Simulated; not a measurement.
# Ba on Pb(111): change of the work function, part 3 of 6

Aim: the work function of Pb(111) at several coverages of Ba (fcc site), and the dipole that each adsorbate carries.

Plane-wave DFT, PBE, built-in PAW (the session's first sound run).

So far, work function, upper face (eV): step 2 (the clean slab) 3.75; step 3 (37 atoms, coverage 0.111 ML, cell 3x3) 2.08.

### 4. The covered slab, k-mesh 5×5×1, coverage 0.25 ML

System of this step: Ba/Pb(111). The cell holds 17 atoms: 16 Pb and 1 Ba. Its edges and angles: a = 7.000 Å, b = 7.000 Å, c = 29.889 Å, α = 90.0°, β = 90.0°, γ = 60.0°. Vacuum lies along c.

Another coverage, to see how the dipoles act on each other as their distance changes.

File input.yaml:

```yaml
crystal:
  lattice:
    - [7.0003571338, 1.0e-10, 0.0]
    - [3.5001785668, 6.0624871134, 0.0]
    - [0.0, 0.0, 29.8890458464]
  atoms:
    - { symbol: Pb, position: [0.0, 0.0, 0.3011136604] }
    - { symbol: Pb, position: [0.1666666667, 0.1666666667, 0.3967300895] }
    - { symbol: Pb, position: [0.3333333333, 0.3333333333, 0.4974169947] }
    - { symbol: Pb, position: [0.0, 0.0, 0.5915932024] }
    - { symbol: Pb, position: [0.0, 0.5, 0.3011136604] }
    - { symbol: Pb, position: [0.1666666667, 0.6666666667, 0.3967300895] }
    - { symbol: Pb, position: [0.3333333333, 0.8333333333, 0.4974169947] }
    - { symbol: Pb, position: [0.0, 0.5, 0.5915932024] }
    - { symbol: Pb, position: [0.5, 0.0, 0.3011136604] }
    - { symbol: Pb, position: [0.6666666667, 0.1666666667, 0.3967300895] }
    - { symbol: Pb, position: [0.8333333333, 0.3333333333, 0.4974169947] }
    - { symbol: Pb, position: [0.5, 0.0, 0.5915932024] }
    - { symbol: Pb, position: [0.5, 0.5, 0.3011136604] }
    - { symbol: Pb, position: [0.6666666667, 0.6666666667, 0.3967300895] }
    - { symbol: Pb, position: [0.8333333333, 0.8333333333, 0.4974169947] }
    - { symbol: Pb, position: [0.5, 0.5, 0.5915932024] }
    - { symbol: Ba, position: [0.1666666667, 0.1666666667, 0.6988863396] }
kpoints:
  mp_grid: { grid: [5, 5, 1] }
hamiltonian:
  xc: pbe
scf:
  occupations: { method: fermi_dirac, width: 0.1 }
  convergence: { dr2_threshold: 1.0e-08 }
efield:
  axis: 3
  dipole_correction: true
  ramp_position: 0.97
  ramp_width: 0.06
relax:
  f_tol: 0.02
  max_steps: 60
  constraints: [{ sites: [0, 1, 4, 5, 8, 9, 12, 13] }]
output:
  bader: true
  dos: { projected: true, e_range: [-8, 4] }
  write_potential: true
  write_density: true
  volumetric_format: npy
  elf: true
```

The run is started by

```bash
dft run input.yaml --threads 4 --pin off --max-ram 12288MiB --backend cpu --events-out ev --progress --plain --runs-dir out
```

Numbers of over 12 decimals in the logs are rounded to 6 here.

Output:

```text
[...]
Crystal: 17 atoms, lattice volume = 1268.478 Å³
Basis set: ecut = 420 eV, 24765 PW (Γ), exchange–correlation on 96×96×400 points (8 copies of the dense FFT grid, shifted against one another)
Bands: 141, of which v1, the nominal top of the filled ones, is band 117 counted from 1 (116 counted from 0)
Symmetry: 6 space group operations
[...]
k-points: 5 of 25 (time reversal used)
[...]
SCF iter   1: F=—  HF=-196452.525144 eV  |F-HF|=—  |Δ(HF+E_count)|=         —  Δρ=8.38e-3  dr2=8.75e1  ethr=1.77e-3  p=0.786 e·Å  D=1.12e-1 V/Å  ΔV_dip=-3.35 eV  dr2_dipole=7.21e1  V_vac-E_F(+/−)=0.74/4.10 eV  ⟨swp⟩=13.2  Hψ=4029  notcnv=0  defer=1
[...]
SCF iter  13: F=-196450.641830 eV  HF=-196450.641830 eV  |F-HF|=2.91e-11  |Δ(HF+E_count)|=   1.19e-9  Δρ=1.67e-7  dr2=6.30e-10  ethr=4.27e-12  p=0.291 e·Å  D=4.15e-2 V/Å  ΔV_dip=-1.24 eV  dr2_dipole=6.08e-12  V_vac-E_F(+/−)=2.46/3.70 eV  ⟨swp⟩=9.4  Hψ=4483  notcnv=0
SCF 1 converged in 13 iterations: F = -196450.641830 eV  dr2 = 6.30e-10
[...]
relax step   1: F+E_penalty+E_count = -196450.64183031 eV  Δ(F+E_penalty+E_count) = +0.000e0 eV  max|allowed force component| = 6.669e-1 eV/Å  Δτ_max = 0.0000 Å  (13 SCF iters, accepted)
[...]
SCF iter  10: F=-196450.738619 eV  HF=-196450.738619 eV  |F-HF|=1.95e-9  |Δ(HF+E_count)|=   5.79e-9  Δρ=2.03e-7  dr2=2.59e-9  ethr=4.27e-12  p=0.306 e·Å  D=4.37e-2 V/Å  ΔV_dip=-1.31 eV  dr2_dipole=7.93e-10  V_vac-E_F(+/−)=2.39/3.69 eV  ⟨swp⟩=8.8  Hψ=4910  notcnv=0
SCF 2 converged in 10 iterations: F = -196450.738619 eV  dr2 = 2.59e-9
relax step   2: F+E_penalty+E_count = -196450.73861897 eV  Δ(F+E_penalty+E_count) = -9.679e-2 eV  max|allowed force component| = 5.443e-1 eV/Å  Δτ_max = 0.1648 Å  (10 SCF iters, accepted)
SCF iter   1: F=—  HF=-196450.830409 eV  |F-HF|=—  |Δ(HF+E_count)|=         —  Δρ=1.43e-3  dr2=2.10e-1  ethr=1.71e-4  p=0.306 e·Å  D=4.37e-2 V/Å  ΔV_dip=-1.31 eV  dr2_dipole=4.15e-2  V_vac-E_F(+/−)=2.40/3.71 eV  ⟨swp⟩=9.6  Hψ=2486  notcnv=0  defer=3
[...]
SCF iter  10: F=-196450.811438 eV  HF=-196450.811438 eV  |F-HF|=1.57e-9  |Δ(HF+E_count)|=   6.46e-9  Δρ=2.30e-7  dr2=2.22e-9  ethr=4.27e-12  p=0.332 e·Å  D=4.74e-2 V/Å  ΔV_dip=-1.42 eV  dr2_dipole=5.63e-10  V_vac-E_F(+/−)=2.27/3.68 eV  ⟨swp⟩=10.2  Hψ=5037  notcnv=0
SCF 3 converged in 10 iterations: F = -196450.811438 eV  dr2 = 2.22e-9
relax step   3: F+E_penalty+E_count = -196450.81143837 eV  Δ(F+E_penalty+E_count) = -7.282e-2 eV  max|allowed force component| = 9.020e-2 eV/Å  Δτ_max = 0.1949 Å  (10 SCF iters, accepted)
[...]
relax step   4: F+E_penalty+E_count = -196450.82661643 eV  Δ(F+E_penalty+E_count) = -1.518e-2 eV  max|allowed force component| = 5.768e-2 eV/Å  Δτ_max = 0.1812 Å  (10 SCF iters, accepted)
[...]
relax step   5: F+E_penalty+E_count = -196450.82717573 eV  Δ(F+E_penalty+E_count) = -5.593e-4 eV  max|allowed force component| = 4.792e-2 eV/Å  Δτ_max = 0.0828 Å  (9 SCF iters, accepted)
SCF iter   1: F=—  HF=-196450.830111 eV  |F-HF|=—  |Δ(HF+E_count)|=         —  Δρ=2.73e-4  dr2=1.71e-3  ethr=2.44e-5  p=0.348 e·Å  D=4.96e-2 V/Å  ΔV_dip=-1.48 eV  dr2_dipole=4.25e-6  V_vac-E_F(+/−)=2.21/3.69 eV  ⟨swp⟩=4.2  Hψ=1721  notcnv=0  defer=3
[...]
SCF iter   9: F=-196450.829725 eV  HF=-196450.829725 eV  |F-HF|=1.72e-9  |Δ(HF+E_count)|=   1.00e-8  Δρ=2.18e-7  dr2=2.75e-9  ethr=4.27e-12  p=0.344 e·Å  D=4.90e-2 V/Å  ΔV_dip=-1.47 eV  dr2_dipole=5.41e-10  V_vac-E_F(+/−)=2.22/3.69 eV  ⟨swp⟩=12.0  Hψ=4331  notcnv=0
SCF 6 converged in 9 iterations: F = -196450.829725 eV  dr2 = 2.75e-9
relax step   6: F+E_penalty+E_count = -196450.82972498 eV  Δ(F+E_penalty+E_count) = -2.549e-3 eV  max|allowed force component| = 5.190e-3 eV/Å  Δτ_max = 0.0460 Å  (9 SCF iters, accepted)
[...]
SCF converged after 9 iterations
Free energy (F): -196450.829725 eV
[...]
Internal energy: -196450.457969 eV  (E = F + TS)
E sigma→0 (E₀):  -196450.643847 eV
Entropy (-TS):   -0.371756 eV (-21.868 meV/atom)
Fermi energy:    2.881155 eV
Dipole field:    D = 0.049036 V/Å  (p = 0.343748 e·Å, saw-weighted, corrected)
Work function:   Φ+ = 2.2224 eV   Φ− = 3.6881 eV
[...]
--- Forces (eV/Å), atoms counted from 1 ---
  atom   1  Pb    -0.01318772    -0.00761394     0.07815547
  atom   2  Pb    -0.00000000     0.00000000    -0.03749425
  atom   3  Pb    -0.00361325    -0.00208611     0.00135609
  atom   4  Pb     0.00145561     0.00084040     0.00087570
  atom   5  Pb    -0.00000000     0.01522787     0.07815547
  atom   6  Pb    -0.00452300     0.00261135    -0.08953434
  atom   7  Pb    -0.00000000     0.00417222     0.00135609
  atom   8  Pb     0.00000000    -0.00168079     0.00087570
  atom   9  Pb     0.01318772    -0.00761394     0.07815547
  atom  10  Pb     0.00000000    -0.00522271    -0.08953434
  atom  11  Pb     0.00361325    -0.00208611     0.00135609
  atom  12  Pb    -0.00145561     0.00084040     0.00087570
  atom  13  Pb     0.00000000    -0.00000000     0.07221803
  atom  14  Pb     0.00452300     0.00261135    -0.08953434
  atom  15  Pb     0.00000000    -0.00000000    -0.00519002
  atom  16  Pb    -0.00000000     0.00000000    -0.00110507
  atom  17  Ba     0.00000000    -0.00000000    -0.00099462
  max |Σ_I F_I| component: 7.19e-6 eV/Å
--- Band table (eV; the first three rows and the last of 5) ---
  k-point 0: bands = [... 113 lower, 1.0084, 2.6163, 3.0827, 3.0827, 3.4507, 3.6670, 3.8201, 3.8201, ... 20 higher]
  k-point 1: bands = [... 113 lower, 1.6381, 2.3584, 2.7700, 2.8477, 2.9832, 3.6210, 3.7950, 3.8216, ... 20 higher]
  k-point 2: bands = [... 113 lower, 2.2771, 2.3060, 2.4584, 3.0506, 3.1703, 3.1865, 3.2133, 3.3020, ... 20 higher]
  k-point 4: bands = [... 113 lower, 2.2355, 2.6442, 2.7631, 2.8018, 2.8251, 2.9753, 3.1657, 3.2913, ... 20 higher]
--- Relaxed structure (6 steps of the walk, 6 accepted, 0 SCFs on fresh bases) ---
  F+E_penalty+E_count = -196450.82972498 eV   max|allowed force component| = 5.190e-3 eV/Å
  atoms:
    - { symbol: Pb, position: [-1.7959490104491818e-17, -1.7959490104491818e-17, 0.301114] }
    - { symbol: Pb, position: [0.166667, 0.166667, 0.396730] }
    - { symbol: Pb, position: [0.334796, 0.334796, 0.497429] }
    - { symbol: Pb, position: [-0.00447289, -0.00447289, 0.589105] }
    - { symbol: Pb, position: [-2.7755575615628914e-17, 0.500000, 0.301114] }
    - { symbol: Pb, position: [0.166667, 0.666667, 0.396730] }
    - { symbol: Pb, position: [0.334796, 0.830409, 0.497429] }
    - { symbol: Pb, position: [-0.00447289, 0.508946, 0.589105] }
    - { symbol: Pb, position: [0.500000, -1.7959490104895715e-17, 0.301114] }
    - { symbol: Pb, position: [0.666667, 0.166667, 0.396730] }
    - { symbol: Pb, position: [0.830409, 0.334796, 0.497429] }
    - { symbol: Pb, position: [0.508946, -0.00447289, 0.589105] }
    - { symbol: Pb, position: [0.500000, 0.500000, 0.301114] }
    - { symbol: Pb, position: [0.666667, 0.666667, 0.396730] }
    - { symbol: Pb, position: [0.833333, 0.833333, 0.495956] }
    - { symbol: Pb, position: [0.500000, 0.500000, 0.597651] }
    - { symbol: Ba, position: [0.166667, 0.166667, 0.682433] }
--- Bader charges: 17 sites ---
  site symbol  charge [e]  shift [e]
     0     Pb      0.0029     0.0000
     1     Pb     -0.0011     0.0000
     2     Pb      0.0194     0.0000
     3     Pb     -0.2670     0.0000
     4     Pb      0.0029     0.0000
     5     Pb     -0.0116     0.0000
     6     Pb      0.0194     0.0000
     7     Pb     -0.2670     0.0000
     8     Pb      0.0029     0.0000
     9     Pb     -0.0116     0.0000
    10     Pb      0.0194     0.0000
    11     Pb     -0.2670     0.0000
    12     Pb      0.0028     0.0000
    13     Pb     -0.0116     0.0000
    14     Pb      0.0668     0.0000
    15     Pb     -0.1542     0.0000
    16     Ba      0.8546     0.0000
  estimated error of the sums over rays = 3.9e-4 e
```

Wall time 2.8 min (4 threads of Intel Xeon Platinum 8124M at 3.00GHz (Skylake/Cascade Lake), shared host); peak memory 3.8 GiB; 11 min of CPU time.

Step by step:

| step | energy less that of the first step (eV) | largest force component (eV/Å) |
| --- | --- | --- |
| 1 | 0.0000 | 0.6669 |
| 2 | -0.0968 | 0.5443 |
| 3 | -0.1696 | 0.0902 |
| 4 | -0.1848 | 0.0577 |
| 5 | -0.1853 | 0.0479 |
| 6 | -0.1879 | 0.0052 |

Forces are held to the 6 operations that the run works with; a distortion that breaks them can't arise in this run.

The atoms that moved most (Å):

| atom | dx | dy | dz | length |
| --- | --- | --- | --- | --- |
| Ba17 | 0.000 | 0.000 | -0.492 | 0.492 |
| Pb16 | 0.000 | 0.000 | 0.181 | 0.181 |
| Pb4 | -0.047 | -0.027 | -0.074 | 0.092 |
| Pb8 | 0.000 | 0.054 | -0.074 | 0.092 |
| Pb12 | 0.047 | -0.027 | -0.074 | 0.092 |
| Pb15 | 0.000 | 0.000 | -0.044 | 0.044 |
| Pb11 | -0.015 | 0.009 | 0.000 | 0.018 |
| Pb7 | 0.000 | -0.018 | 0.000 | 0.018 |

This step gave:

| Quantity | Value |
| --- | --- |
| energy at zero smearing | -196450.6438 eV |
| work function, upper face | 2.222 eV |
| work function, lower face | 3.688 eV |
| dipole along the normal | 0.3437 e·Å |
| step between the vacuum levels | -1.466 eV |

Running mean over 2.858 Å of the planar mean; the ramp of the sawtooth is left out. Electron's electrostatic potential energy less the Fermi level against z:

| z (Å) | electron's electrostatic potential energy less the Fermi level (eV) |
| --- | --- |
| 4 | 3.69 |
| 5 | 3.67 |
| 6 | 3.53 |
| 7 | 1.87 |
| 8 | -3.23 |
| 9 | -5.39 |
| 10 | -5.50 |
| 11 | -5.51 |
| 12 | -5.45 |
| 13 | -4.86 |
| 14 | -5.06 |
| 15 | -5.57 |
| 16 | -5.75 |
| 17 | -5.56 |
| 18 | -5.42 |
| 19 | -3.37 |
| 20 | -0.717 |
| 21 | -0.438 |
| 22 | 0.749 |
| 23 | 1.84 |
| 24 | 2.12 |
| 25 | 2.20 |
| 26 | 2.22 |

The density of states has structure finer than the step of the table below, so its rows give means over 0.25 eV, whole bins alone (the curve runs from -8 to 1.98 eV). Peaks (eV: height): -7.250: 35.5, -6.830: 62.5, -0.810: 40.2, 0.420: 30.8, 1.080: 29.6, 1.290: 31.1, 1.620: 38.5.

Density of states against energy, zero at the Fermi level; means over each step:

energy (eV), density of states (states/eV a cell) and a bar:
```
    -7.75        9.8 ###############
    -7.50        7.9 ############
    -7.25       14.4 ######################
    -7.00       10.7 ################
    -6.75        9.9 ###############
    -6.50        0.0 
    -6.25        0.0 
    -6.00        0.0 
    -5.75        0.0 
    -5.50        0.0 
    -5.25        0.0 
    -5.00        0.0 
    -4.75        0.0 
    -4.50        0.0 
    -4.25        0.0 
    -4.00        0.0 
    -3.75        0.9 #
    -3.50        3.3 #####
    -3.25        4.0 ######
    -3.00        5.6 ########
    -2.75       10.2 ###############
    -2.50       14.4 ######################
    -2.25       12.6 ###################
    -2.00       13.9 #####################
    -1.75       12.4 ###################
    -1.50       10.7 ################
    -1.25       10.8 ################
    -1.00        6.8 ##########
    -0.75       10.4 ################
    -0.50        7.4 ###########
    -0.25       11.7 ##################
     0.00       14.1 #####################
     0.25       11.0 #################
     0.50       13.8 #####################
     0.75       11.5 #################
     1.00       14.8 ######################
     1.25       17.7 ###########################
     1.50       19.2 #############################
     1.75       20.0 ##############################
```

Projected DOS per atom over height of the atomic layer and energy from the Fermi level. Layers: Pb4 Pb4 Pb4 Pb4 Ba from below.

Ten even steps from '0' (0.00 states/eV) to '9' (0.92 states/eV), each cell a mean:
```
88762
97875
64655
75597
76579
43562
64261
76672
98791
69980
56760
12320
01100
00000
00000
00000
00000
00000
00000
67650
87680
97780
```
Columns: height of the atomic layer (Å) from 9 to 20.4; rows upwards: energy from the Fermi level (eV) from -7.96 to 1.95.

Valence density in the ca plane at fractional y = 0.167, with atoms of Pb and Ba within 0.2 Å of it. It is the smooth field of the valence electrons, not physical close to the nuclei.

Ten steps, logarithmic in the rise over the least value, from '0' (0.0 e/Å³) to '9' (8.9 e/Å³), each cell a mean:
```
12221111234332122333211111110000000000000000
11111111234432223343211000000000000000000000
12222111233332122333211000000000000000000000
34543211122221112222210000000000000000000000
46775321111111111121110000000000000000000000
68997421111111011111100000000000000000000000
68997421111111011111100000000000000000000000
57876321111111111111110000000000000000000000
34554211122221112222110000000000000000000000
22322111233322122333211000000000000000000000
11111111234432223343211000000000000000000000
11221111234432122333211111110000000000000000
23332111223321112232211234432100000000000000
35664311112211111222112355553100000000000000
57986421111111111111112455554210000000000000
68997421111111001111113554455310000000000000
58986421111111011111112455555210000000000000
46765311112211111122112355554200000000000000
23433211123321112222211234432100000000000000
```
Columns run along c (16.0 Å, from fractional 0.37 to 0.91 of the cell), rows up along a (7.0 Å). Atoms in or near the plane, at fractional coordinates: Pb at (0.40, 0.17), Pb at (0.40, 0.67), Ba at (0.68, 0.17).

ELF in the ca plane at fractional y = 0.167, with atoms of Pb and Ba within 0.2 Å of it. It is the smooth field of the valence electrons, not physical close to the nuclei.

Ten even steps from '0' (0.00) to '9' (0.86), each cell a mean:
```
23332212344433233444442113431001122221000000
22222112344433233444443200000001222211000000
33333212344433233444443210000012222110000000
34444322333332223333333211001112221100000000
43234432222221122233222111111122211000000000
41003432222211111222221111111122111000000000
41003432222211111222221111111122111000000000
43124432222221112222222111111122211000000000
34444322233332223333332211111122221100000000
33333212344433233344443210000012222110000000
22222112344433233444443200000001222211000000
22322212344433233444442112321001122221000000
33443322334333223334431268875200123221100000
44444422233322122333322699998410122321100000
42014432222211111223213884489620112322100000
41003432222111111122214970069720112322100000
42013432222211111222213882389720112322100000
44344432233322112233322699998510122322100000
34444322333332223334431379986210123221100000
```
Columns run along c (16.0 Å, from fractional 0.37 to 0.91 of the cell), rows up along a (7.0 Å). Atoms in or near the plane, at fractional coordinates: Pb at (0.40, 0.17), Pb at (0.40, 0.67), Ba at (0.68, 0.17).

Electrostatic potential energy in the ca plane at fractional y = 0.167, with atoms of Pb and Ba within 0.2 Å of it. With pseudopotentials it is smooth inside the atoms' cores, unlike the true potential.

Ten even steps from '0' (-37 eV) to '9' (6 eV), each cell a mean:
```
99999999876689998777899988888999999999999999
99999999875678998667899999999999999999999999
98889999987789998778899999999999999999999999
85347899988889999888999999999999999999999999
40002799999999999999999999999999999999999999
10210589999999999999999999999999999999999999
10320589999999999999999999999999999999999999
30001799999999999999999999999999999999999999
74236899998899999888999999999999999999999999
98888999987789998778899999999999999999999999
99999999875678998667899999999999999999999999
99999999876689998767899988888999999999999999
87678999988889999888999875568899999999999999
62014899999999999999998631136889999999999999
20100699999999999999997400004789999999999999
10320589999999999999997300002789999999999999
20100699999999999999997300003789999999999999
61003899999999999999998620025889999999999999
87668999988889999888999865567899999999999999
```
Columns run along c (16.0 Å, from fractional 0.37 to 0.91 of the cell; values clipped at the 3rd and 97th percentile), rows up along a (7.0 Å). Atoms in or near the plane, at fractional coordinates: Pb at (0.40, 0.17), Pb at (0.40, 0.67), Ba at (0.68, 0.17).

The relaxation took 6 steps and lowered the energy by 0.19 eV; the largest force on the free atoms ends at 0.0052 eV/Å.

By hand: a sheet of dipoles makes a step −p/(ε₀A) in the electron's potential. With e/ε₀ = 180.95 V·Å, p = 0.3437 e·Å and A = 42.44 Å², that is −180.95 × (0.3437) / 42.44 = -1.466 eV, and the two vacuum levels of the run differ by -1.466 eV.

The covered face has 2.22 eV, -1.53 eV against the clean one; the bare back face has moved by -0.05 eV, a measure of how thin the slab is.

### 5. Work function against coverage

This step: plane-wave DFT, PBE, built-in PAW; work function against coverage.

The runs are now put side by side.

Numbers from this step:

```yaml
work_function_of_the_clean_face: 3.748 eV
largest_change_of_the_work_function: -1.672 eV
```

Work function of the covered face against coverage:

| coverage (adsorbates/nm²) | work function of the covered face (eV) |
| --- | --- |
| 0.000 | 3.75 |
| 1.047 | 2.08 |
| 2.356 | 2.22 |

The dipole per adsorbate comes from the change of the cell's dipole. Coverage, by row:

| coverage (1/nm²) | coverage (ML) | work function (eV) | change (eV) | dipole per adsorbate, positive end outwards (debye) | mean height of the added atoms over the highest substrate atom (Å) |
| --- | --- | --- | --- | --- | --- |
| 1.047 | 0.1111 | 2.076 | -1.672 | 4.078 | 2.46 |
| 2.356 | 0.25 | 2.222 | -1.526 | 1.657 | 2.534 |

[end of part 3 of 6]

[Logs are printed without paths, hosts, clocks, repeated set-up lines and the standing remarks that a program may print on its own settings, such as how far it seeks lower states.]

[Hosts, paths, dates, database ids (printed as entryN), source tags and the programs' standing remarks are cut or masked in the printed files.]

[Maps of the electrostatic potential energy from the program leave out the sawtooth potential of an applied field or a dipole correction, so their vacuum need not be flat; planar profiles and work functions include it.]

[The density of states shown here was stored with 400 of the rows of the run's finer table, so its peaks can read low, often by over a quarter, or be missed, and its means over a window can be off by a tenth or more.]
